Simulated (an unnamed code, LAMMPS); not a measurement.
# Glassy 69SiO2-19Al2O3-6SrO-6Li2O (mol %) (106 atoms): geometry optimisation, part 2 of 2

Wanted: the relaxed structure of glassy 69SiO2-19Al2O3-6SrO-6Li2O (mol %) (106 atoms) and its electronic structure.

unnamed code; Kohn-Sham DFT, RPBE, PAW (set soft_2), plane waves.

The cell: 22 Si, 12 Al, 2 Sr, 4 Li and 66 O. The quench rate of 50 K/ps is many orders above laboratory rates. The network of bonds at the start is that of the classical potential that made the cell. The Brillouin zone is sampled at Γ only, in a cell whose shortest periodic width is 11 Å.

So far, density (g/cm³): step 5 (structure statistics after relaxation) 3.07.

## (6) Single point at the relaxed geometry

One more single point at the end of the walk gives the fuller output and checks the residual forces.

File input.yaml:

```yaml
crystal:
  lattice:
    - [10.5932, 0.0, 0.0]
    - [0.0, 10.5932, 0.0]
    - [0.0, 0.0, 10.5932]
  atoms:
    - { symbol: Si, position: [0.92653, 0.69552, 0.80366] }
    - { symbol: Si, position: [0.04825, 0.70441, 0.2756] }
    - { symbol: Si, position: [0.23118, 0.94577, 0.54699] }
    - { symbol: Si, position: [0.70788, 0.37611, 0.24536] }
    - { symbol: Si, position: [0.43902, 0.06356, 0.81108] }
    - { symbol: Si, position: [0.11545, 0.48673, 0.72387] }
    - { symbol: Si, position: [0.81948, 0.60262, 0.38906] }
    - { symbol: Si, position: [0.71782, 0.66519, 0.98601] }
    - { symbol: Si, position: [0.72718, 0.39598, 0.89454] }
    - { symbol: Si, position: [0.30535, 0.7029, 0.96939] }
    - { symbol: Si, position: [0.90584, 0.13513, 0.44081] }
    - { symbol: Si, position: [0.71523, 0.00897, 0.81725] }
    - { symbol: Si, position: [0.25207, 0.65855, 0.50483] }
    - { symbol: Si, position: [0.30399, 0.10323, 0.0687] }
    - { symbol: Si, position: [0.22733, 0.30441, 0.32757] }
    - { symbol: Si, position: [0.43723, 0.14181, 0.45647] }
    - { symbol: Si, position: [0.057, 0.23495, 0.96426] }
    - { symbol: Si, position: [0.53749, 0.78604, 0.15794] }
    - { symbol: Si, position: [0.54694, 0.50521, 0.67502] }
    - { symbol: Si, position: [0.65791, 0.29703, 0.52489] }
    - { symbol: Si, position: [0.35657, 0.34302, 0.81302] }
    - { symbol: Si, position: [0.59849, 0.02321, 0.23285] }
    - { symbol: Al, position: [0.51866, 0.27468, 0.06743] }
    - { symbol: Al, position: [0.72925, 0.7717, 0.6218] }
    - { symbol: Al, position: [0.96308, 0.96163, 0.65626] }
    - { symbol: Al, position: [0.11545, 0.99175, 0.27152] }
    - { symbol: Al, position: [0.72864, 0.94003, 0.44569] }
    - { symbol: Al, position: [0.53414, 0.71647, 0.4663] }
    - { symbol: Al, position: [0.90553, 0.23167, 0.71702] }
    - { symbol: Al, position: [0.00774, 0.39393, 0.48771] }
    - { symbol: Al, position: [0.14901, 0.48234, 0.10025] }
    - { symbol: Al, position: [0.77264, 0.1646, 0.04586] }
    - { symbol: Al, position: [0.9704, 0.22009, 0.22292] }
    - { symbol: Al, position: [0.50979, 0.77687, 0.78631] }
    - { symbol: Sr, position: [0.00822, 0.90966, 0.99896] }
    - { symbol: Sr, position: [0.41378, 0.54325, 0.23321] }
    - { symbol: Li, position: [0.17827, 0.14743, 0.7159] }
    - { symbol: Li, position: [0.89756, 0.48892, 0.10761] }
    - { symbol: Li, position: [0.81553, 0.48111, 0.64367] }
    - { symbol: Li, position: [0.24552, 0.83722, 0.78074] }
    - { symbol: O, position: [0.1464, 0.95227, 0.42419] }
    - { symbol: O, position: [0.55103, 0.66278, 0.65296] }
    - { symbol: O, position: [0.39825, 0.19293, 0.14669] }
    - { symbol: O, position: [0.67603, 0.7213, 0.12316] }
    - { symbol: O, position: [0.94982, 0.06369, 0.3052] }
    - { symbol: O, position: [0.04023, 0.58485, 0.17633] }
    - { symbol: O, position: [0.64281, 0.14791, 0.15475] }
    - { symbol: O, position: [0.26132, 0.56474, 0.02072] }
    - { symbol: O, position: [0.86267, 0.71631, 0.94808] }
    - { symbol: O, position: [0.82064, 0.65231, 0.7025] }
    - { symbol: O, position: [0.41454, 0.43729, 0.70465] }
    - { symbol: O, position: [0.66323, 0.27496, 0.96656] }
    - { symbol: O, position: [0.54009, 0.20155, 0.55514] }
    - { symbol: O, position: [0.75252, 0.51089, 0.99739] }
    - { symbol: O, position: [0.58967, 0.09954, 0.80243] }
    - { symbol: O, position: [0.52455, 0.93522, 0.13053] }
    - { symbol: O, position: [0.1437, 0.97258, 0.67201] }
    - { symbol: O, position: [0.95676, 0.14874, 0.05921] }
    - { symbol: O, position: [0.13532, 0.19588, 0.2654] }
    - { symbol: O, position: [0.0342, 0.58297, 0.81522] }
    - { symbol: O, position: [0.83779, 0.06407, 0.7377] }
    - { symbol: O, position: [0.04082, 0.37339, 0.03462] }
    - { symbol: O, position: [0.50998, 0.74393, 0.30236] }
    - { symbol: O, position: [0.06298, 0.84031, 0.20966] }
    - { symbol: O, position: [0.98701, 0.12572, 0.57202] }
    - { symbol: O, position: [0.20814, 0.39549, 0.808] }
    - { symbol: O, position: [0.90762, 0.71569, 0.33809] }
    - { symbol: O, position: [0.76475, 0.01641, 0.9637] }
    - { symbol: O, position: [0.01715, 0.38329, 0.6561] }
    - { symbol: O, position: [0.1795, 0.57564, 0.61465] }
    - { symbol: O, position: [0.60326, 0.69037, 0.89563] }
    - { symbol: O, position: [0.36808, 0.69515, 0.8291] }
    - { symbol: O, position: [0.39275, 0.60952, 0.46493] }
    - { symbol: O, position: [0.90391, 0.51892, 0.48372] }
    - { symbol: O, position: [0.64774, 0.45922, 0.7819] }
    - { symbol: O, position: [0.60371, 0.44424, 0.54618] }
    - { symbol: O, position: [0.71427, 0.93595, 0.28165] }
    - { symbol: O, position: [0.67816, 0.86878, 0.76221] }
    [... 22 atom lines left out ...]
    - { symbol: O, position: [0.3416, 0.05307, 0.53782] }
    - { symbol: O, position: [0.85661, 0.33386, 0.84765] }
    - { symbol: O, position: [0.38908, 0.0434, 0.95417] }
    - { symbol: O, position: [0.8244, 0.30244, 0.16603] }
    - { symbol: O, position: [0.60394, 0.86085, 0.52584] }
    - { symbol: O, position: [0.22767, 0.99997, 0.14939] }
kpoints:
  mp_grid: { grid: [1, 1, 1] }
hamiltonian:
  xc: rpbe
scf:
  occupations: { method: fixed }
output:
  forces: true
  stress: true
  populations: intrinsic
  dos:
    method: { smearing: { sigma: 0.08 } }
    de: 0.1
    projected: { site_lists: { Al: [Al], Li: [Li], O: [O], Si: [Si], Sr: [Sr] } }
  eigenvalues: true
  write_density: true
  write_potential: true
  volumetric_format: npy
  elf: true
```

Command:

```
$ dft run input.yaml --threads 4 --pin off --max-ram 8192MiB --backend cpu --events-out ev --progress --plain --runs-dir out
```

It took 18 s on 4 threads of Arm Neoverse V2, shared host; peak memory 1.6 GiB.

The run gave:

- free energy: -66150.7241 eV
- free energy per atom: -624.0634 eV/atom
- SCF cycles: 9
- pressure: 7.934 GPa
- r.m.s. force component: 0.00407 eV/Å
- longest force: 0.01659 eV/Å
- Fermi energy: 5.534 eV
- gap (highest filled to lowest empty level): 4.048 eV

Intrinsic-atomic-orbital charges by element and coordination:

| element | coordination | atoms | mean charge (e) | spread | least | most |
| --- | --- | --- | --- | --- | --- | --- |
| Al | all | 12 | 1.32 | 0.0272 | 1.26 | 1.37 |
| Al | 4 | 3 | 1.34 | 0.0241 | 1.31 | 1.37 |
| Al | 5 | 7 | 1.32 | 0.0093 | 1.31 | 1.33 |
| Al | 6 | 2 | 1.27 | 0.0165 | 1.26 | 1.29 |
| Li | all | 4 | 0.818 | 0.0056 | 0.809 | 0.823 |
| Li | 4 | 1 | 0.823 | 0 | 0.823 | 0.823 |
| Li | 5 | 2 | 0.815 | 0.0058 | 0.809 | 0.820 |
| Li | 6 | 1 | 0.822 | 0 | 0.822 | 0.822 |
| O | all | 66 | -0.919 | 0.0515 | -1.16 | -0.840 |
| O | 2 | 24 | -0.892 | 0.0234 | -0.940 | -0.864 |
| O | 3 | 36 | -0.940 | 0.0561 | -1.16 | -0.862 |
| O | 4 | 6 | -0.902 | 0.0481 | -0.995 | -0.840 |
| Si | all | 22 | 1.72 | 0.0269 | 1.66 | 1.78 |
| Sr | all | 2 | 1.87 | 0.0148 | 1.85 | 1.88 |
| Sr | 6 | 1 | 1.88 | 0 | 1.88 | 1.88 |
| Sr | 7 | 1 | 1.85 | 0 | 1.85 | 1.85 |

States in the cell by windows of 1 eV, zero at the Fermi level; the larger projections on atomic orbitals stand beside the total:

```
from (eV)  to (eV)  total   O p  Si p
      -10       -9    8.0   5.3   0.3
       -9       -8   14.2   9.6   0.8
       -8       -7   20.2  14.4   1.7
       -7       -6   31.4  23.7   4.1
       -6       -5   41.8  32.4   4.7
       -5       -4   50.5  41.4   3.8
       -4       -3   61.9  54.9   2.3
       -3       -2   71.7  66.8   1.4
       -2       -1   75.0  71.6   0.9
       -1        0   19.8  19.1   0.2
        0        1    1.6   1.5   0.0
        1        3    0.0   0.0   0.0
        3        4    0.1   0.0   0.0
        4        5    1.9   0.1   0.0
```

The curve was stored every 0.100 eV, coarse against its broadening of 0.08 eV, so these counts are rough.

With fixed occupations the program's Fermi level is the highest filled level; weight inside the gap is the broadening of levels at its edges.

Between -26 and -10 eV lie 144 more states.

The levels nearest the highest filled one (over half full), pooled over k-points and spins:

| level less the highest filled one (eV) | occupation |
| --- | --- |
| -0.728 | 2 |
| -0.707 | 2 |
| -0.669 | 2 |
| -0.595 | 2 |
| -0.201 | 2 |
| 0 | 2 |
| 4.05 | 0 |
| 5.27 | 0 |
| 5.73 | 0 |
| 5.87 | 0 |
| 6.07 | 0 |
| 6.18 | 0 |

ELF in the ac plane at fractional y = 0.147, with atoms of Si and Al and Li and O within 0.2 Å of it. It is the smooth field of the valence electrons, not physical close to the nuclei.

Values, 13 rows by 16 columns, each cell a mean:
```
0.31 0.26 0.65 0.78 0.43 0.19 0.36 0.18 0.03 0.03 0.05 0.10 0.20 0.13 0.20 0.32
0.74 0.59 0.17 0.20 0.08 0.15 0.23 0.16 0.35 0.58 0.32 0.07 0.07 0.04 0.04 0.39
0.80 0.79 0.24 0.06 0.48 0.75 0.76 0.33 0.59 0.84 0.72 0.15 0.20 0.45 0.24 0.50
0.30 0.22 0.59 0.62 0.40 0.77 0.72 0.25 0.23 0.50 0.36 0.05 0.33 0.72 0.45 0.16
0.56 0.21 0.14 0.15 0.07 0.17 0.12 0.10 0.36 0.28 0.05 0.01 0.06 0.16 0.26 0.63
0.79 0.60 0.05 0.04 0.31 0.47 0.24 0.40 0.81 0.77 0.19 0.18 0.26 0.12 0.49 0.72
0.59 0.26 0.02 0.02 0.17 0.35 0.22 0.30 0.62 0.44 0.14 0.69 0.79 0.58 0.28 0.61
0.12 0.04 0.06 0.02 0.07 0.28 0.24 0.24 0.35 0.10 0.07 0.54 0.73 0.50 0.14 0.18
0.18 0.37 0.63 0.29 0.06 0.20 0.15 0.33 0.52 0.18 0.02 0.05 0.14 0.13 0.35 0.48
0.22 0.65 0.83 0.51 0.05 0.10 0.20 0.11 0.12 0.24 0.42 0.23 0.03 0.07 0.44 0.61
0.17 0.31 0.41 0.14 0.12 0.57 0.79 0.59 0.14 0.69 0.64 0.72 0.19 0.06 0.17 0.30
0.61 0.09 0.12 0.26 0.20 0.63 0.76 0.58 0.18 0.69 0.73 0.72 0.16 0.22 0.67 0.73
0.69 0.25 0.65 0.78 0.55 0.19 0.26 0.14 0.06 0.14 0.19 0.10 0.03 0.26 0.77 0.64
```
Columns run along a (10.6 Å), rows up along c (10.6 Å). Atoms in or near the plane, at fractional coordinates: Si at (0.91, 0.44), Si at (0.44, 0.46), Al at (0.77, 0.05), Li at (0.18, 0.72), O at (0.64, 0.15), O at (0.96, 0.06).

Valence density in the ac plane at fractional y = 0.147, with atoms of Si and Al and Li and O within 0.2 Å of it. It is the smooth field of the valence electrons, not physical close to the nuclei.

Ten steps, logarithmic in the rise over the least value, from '_' (0.0 e/Å³) to '@' (6.8 e/Å³), each cell a mean:
```
==------++##%%**==--------::..________....::::::::::::--====
----------++++==::::::::::::................::::....__....::
++++++--::::::......::::::::::::::----::..........______..--
##%%##==::..____..::--==----::--++****==::..............::++
##%%##++::..__..--++****++==--==**####++--......::--::::--++
++++++--==**++::--**%%%%**==----==****==::....::======----==
::::::::##@@%%----++****++--::..::----::..__..::======--::::
::::....++##**::..::----::............________..------------
++==::..__..______............::--::..________......::--++**
%%**--..________..::::::..::--++**++--..____........::==##@@
@@**--..________..----------++**##**==::..::----::::--++##@@
**==::__________..----==----==****++--::::==****++==--==**##
--::..__________..::----::..--====--::..--++##%%**++--::--==
::..____________..::------::------......::==******==::..::--
::..........____..::--------====--::..__..::------------==--
--::::------::..__..::::::----==--::..______......::--======
----==****++--..______......::::::......__________..::==++==
----++####**==::____..............::::--::..______..::--====
::--==++**++--......::--==--::..::--++**++--::____....::----
::::::----::::..::--++**##++--::--++%%@@%%**--........::----
==::........::::--==**##%%**==::--++%%@@@@**==::....::==++++
**==::....::--------++****++--::::==**##**++--....::==##%%%%
##==::::--++**++==----====--::....::------::......--++%%@@@@
**==----++##%%##++------::::..______....::::......::==**##%%
```
Columns run along a (10.6 Å), rows up along c (10.6 Å). Atoms in or near the plane, at fractional coordinates: Si at (0.91, 0.44), Si at (0.44, 0.46), Al at (0.77, 0.05), Li at (0.18, 0.72), O at (0.64, 0.15), O at (0.96, 0.06).

Mean intrinsic-atomic-orbital charges: Al +1.32, Li +0.82, O -0.92, Si +1.72, Sr +1.87 e.

The surroundings of Sr35, one of the 2 Sr atoms, nearest first, numbered as they follow in the input and with coordinates relative to it.

```
atom      x      y      z  distance (Å)  bonds  intrinsic-atomic-orbital charge (e)
Sr35   0.00   0.00   0.00          0.00      7                                 1.85
 O81   1.99  -1.10  -0.47          2.32      3                                -1.16
 O64   0.58  -0.73   2.23          2.42      3                                -1.00
 O95  -0.32  -0.78  -2.39          2.53      3                                -0.98
 O49  -1.54  -2.05  -0.54          2.62      3                                -0.93
 O58  -0.55   2.53   0.64          2.67      4                                -0.91
 O68  -2.58   1.13  -0.37          2.84      3                                -0.95
O106   2.32   0.96   1.59          2.98      3                                -0.93
 Si1  -0.87  -2.27  -2.07          3.19      4                                 1.69
Al26   1.14   0.87   2.89          3.22      5                                 1.32
 O89   0.31   2.92  -1.89          3.50      3                                -0.96
Li40   2.51  -0.77  -2.31          3.50      5                                 0.81
Si17   0.52   3.45  -0.37          3.50      4                                 1.68
```

The column of bonds counts only the pairs O-Si within 2.08 Å, O-Al within 2.48 Å, O-Li within 2.58 Å, O-Sr within 3.18 Å; other neighbours, such as metal atoms beside each other in a compound, aren't counted, and periodic images can show an atom twice.

## (7) Another setting: scf.occupations.method = "cold" and scf.occupations.width = 0.15

Changed here: scf.occupations.method = "cold" and scf.occupations.width = 0.15.

Changes to input.yaml since step 6:

```diff
@@ -6,3 +6,3 @@
   atoms:
-    [... the 106 atom lines of step 6 ...]
+    [... the 106 atom lines of step 3 ...]
 kpoints:
@@ -12,3 +12,3 @@
 scf:
-  occupations: { method: fixed }
+  occupations: { method: cold, width: 0.15 }
 output:
@@ -22,5 +22 @@
   eigenvalues: true
-  write_density: true
-  write_potential: true
-  volumetric_format: npy
-  elf: true
```

Run time: 16 s. Hardware: 4 threads; peak memory 1.6 GiB.

Geometry and reference: those of the single point at the start.

Forces differ from those of the single point at the start by 0.004 meV/Å r.m.s., 3.0e-4 % of their size. It took 0.99 times the reference's time (shared host, so rough).

## (8) Results

```
energy change in the relaxation                  : -94.89 meV/atom
r.m.s. displacement                              : 0.287 Å
largest displacement                             : 0.693 Å
free energy per atom                             : -624.0634 eV/atom
pressure                                         : 7.934 GPa
r.m.s. force component                           : 0.00407 eV/Å
gap (highest filled to lowest empty level) : 4.048 eV
wall time of the 4 DFT runs                      : 3.1 min
```

What this shows: Relaxation lowers the energy by 94.9 meV/atom and moves atoms by 0.29 Å r.m.s.; the r.m.s. force component goes from 1.4 to 0.0041 eV/Å, the pressure goes from 14 to 7.9 GPa, and the gap from 3.81 to 4.05 eV. By the final cutoffs 3 of 177 bonded pairs parted and 6 joined. From the first step to the last the energy fell by 10.058 eV, and the largest move was 0.69 Å (Sr36, with 1 other atom within 2 % of it). The O-Sr bonds change most in mean length: from 2.625 Å (spread 0.205) to 2.572 Å (spread 0.193). With the cutoffs above, 58 % of Al atoms have 5, 50 % of Li atoms have 5, 55 % of O atoms have 3 and all Si atoms have 4 bonded neighbours. 76 % of the oxygens bridge two formers (Si and Al) and 2 % are non-bridging; 21 % join three; 2 % join four. Between filled and empty levels lie 4.05 eV (at Γ alone); a semilocal functional tends to put such gaps too low. In a disordered cell it changes from sample to sample, and tail or defect levels can set it.

**Limits.** The network of bonds at the start is that of the classical potential that made the cell; in DFT 3 of its 177 bonded pairs passed out of the cutoffs and 6 came within them. The stress is far from hydrostatic: its diagonal is 6.6, 7.0, 10.2 GPa, compression counted positive. The pressure of 7.9 GPa says that the cell would expand at this level of theory.

[Logs are printed without paths, hosts, clocks, repeated set-up lines and the standing remarks that a program may print on its own settings, such as how far it seeks lower states.]

[Hosts, paths, dates, database ids (printed as entryN), source tags and the programs' standing remarks are cut or masked in the printed files.]
